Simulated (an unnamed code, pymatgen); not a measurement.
**Indexing a powder pattern**

Radiation: X-rays of λ = 1 Å. One phase. Its formula is BaTiBH. Its calculated density is 4.44 g/cm³.

Simulated with pymatgen: kinematic powder X-ray diffraction, neutral independent atoms without anomalous dispersion, Lorentz-polarisation factor of an unpolarised beam without monochromator; isotropic B of 0.23 Å² (Ba), 0.23 Å² (Ti), 0.46 Å² (B) and 0.36 Å² (H). In this Laue class inequivalent planes fall at the same angle; a line is named by one strong member, which may differ between radiations. Listed are lines of intensity 2 or more between 2° and 50°.

```
2θ (°)   d (Å)      I
 9.272  6.1863   25.6
17.916  3.2111   29.9
18.605  3.0932   23.3
20.208  2.8500  100.0
25.941  2.2277   28.7
28.065  2.0621    3.5
31.293  1.8539   19.4
32.706  1.7759    7.4
33.496  1.7351   20.6
36.290  1.6055    4.4
36.653  1.5902   20.0
37.536  1.5540   16.5
37.724  1.5466    2.3
41.082  1.4250    7.3
42.058  1.3934    8.4
42.529  1.3787    6.1
46.493  1.2668    7.2
48.658  1.2137    3.5
49.647  1.1910   13.0
49.798  1.1876    5.5
```

Find the lattice, the cell and the symmetry.

The lines index on hexagonal axes, where 1/d² = 4(h² + hk + k²)/(3a²) + l²/c². Least squares over the listed lines gives 4/(3a²) = 0.096984 and 1/c² = 0.026130 Å⁻².

```
2θ (°)  1/d² obs  hkl  1/d² calc
 9.272   0.02613  001    0.02613
17.916   0.09698  100    0.09698
18.605   0.10452  002    0.10452
20.208   0.12311  101    0.12311
25.941   0.20151  102    0.20150
28.065   0.23517  003    0.23517
31.293   0.29096  110    0.29095
32.706   0.31709  111    0.31708
33.496   0.33215  013    0.33215
36.290   0.38794  200    0.38794
36.653   0.39547  112    0.39547
37.536   0.41406  201    0.41407
37.724   0.41807  004    0.41808
41.082   0.49246  022    0.49246
42.058   0.51507  104    0.51506
42.529   0.52613  113    0.52612
46.493   0.62311  203    0.62311
48.658   0.67890  210    0.67889
49.647   0.70501  211    0.70502
49.798   0.70903  114    0.70903
```

Cell: a = 3.7078 Å, c = 6.1863 Å; volume 73.7 Å³.

In the true structure no condition holds for general hkl: the lattice is primitive. The space group sets no further condition on zones or rows. Absences alone leave P3, P-3, P312, P321, P3m1, P31m, P-31m, P-3m1, P6, P-6, P6/m, P622, P6mm, P-6m2, P-62m and P6/mmm; intensities must choose among them.

Z = ρV/(1.6605 M) = 4.44 × 73.7/(1.6605 × 197.01) = 1.00, so Z = 1.

Structure used (BaTiBH, P3m1 (no. 156)):

```csv
site,atom,x,y,z
1a,Ba,0,0,0.1269
1b,Ti,1/3,2/3,0.5769
1c,B,2/3,1/3,0.4668
1c,H,2/3,1/3,0.6818
```

The structure is made up (other elements in a known structure type) and was relaxed with DFT (PBE) in that symmetry; it need not be stable.

Run times and hardware (BaTiBH), all on 4 threads of Arm Neoverse V1, shared host:

| program | run | level | atoms | k-mesh | cutoff | wall time |
| --- | --- | --- | --- | --- | --- | --- |
| pymatgen | X-ray powder pattern | – | – | – | – | 1.4 s |
| unnamed code | cell relaxation | PBE | 4 | 7×7×6 | 420 eV | 30 s |

[Logs are printed without paths, hosts, clocks, repeated set-up lines and the standing remarks that a program may print on its own settings, such as how far it seeks lower states.]

[A formula made up here can match a known compound.]
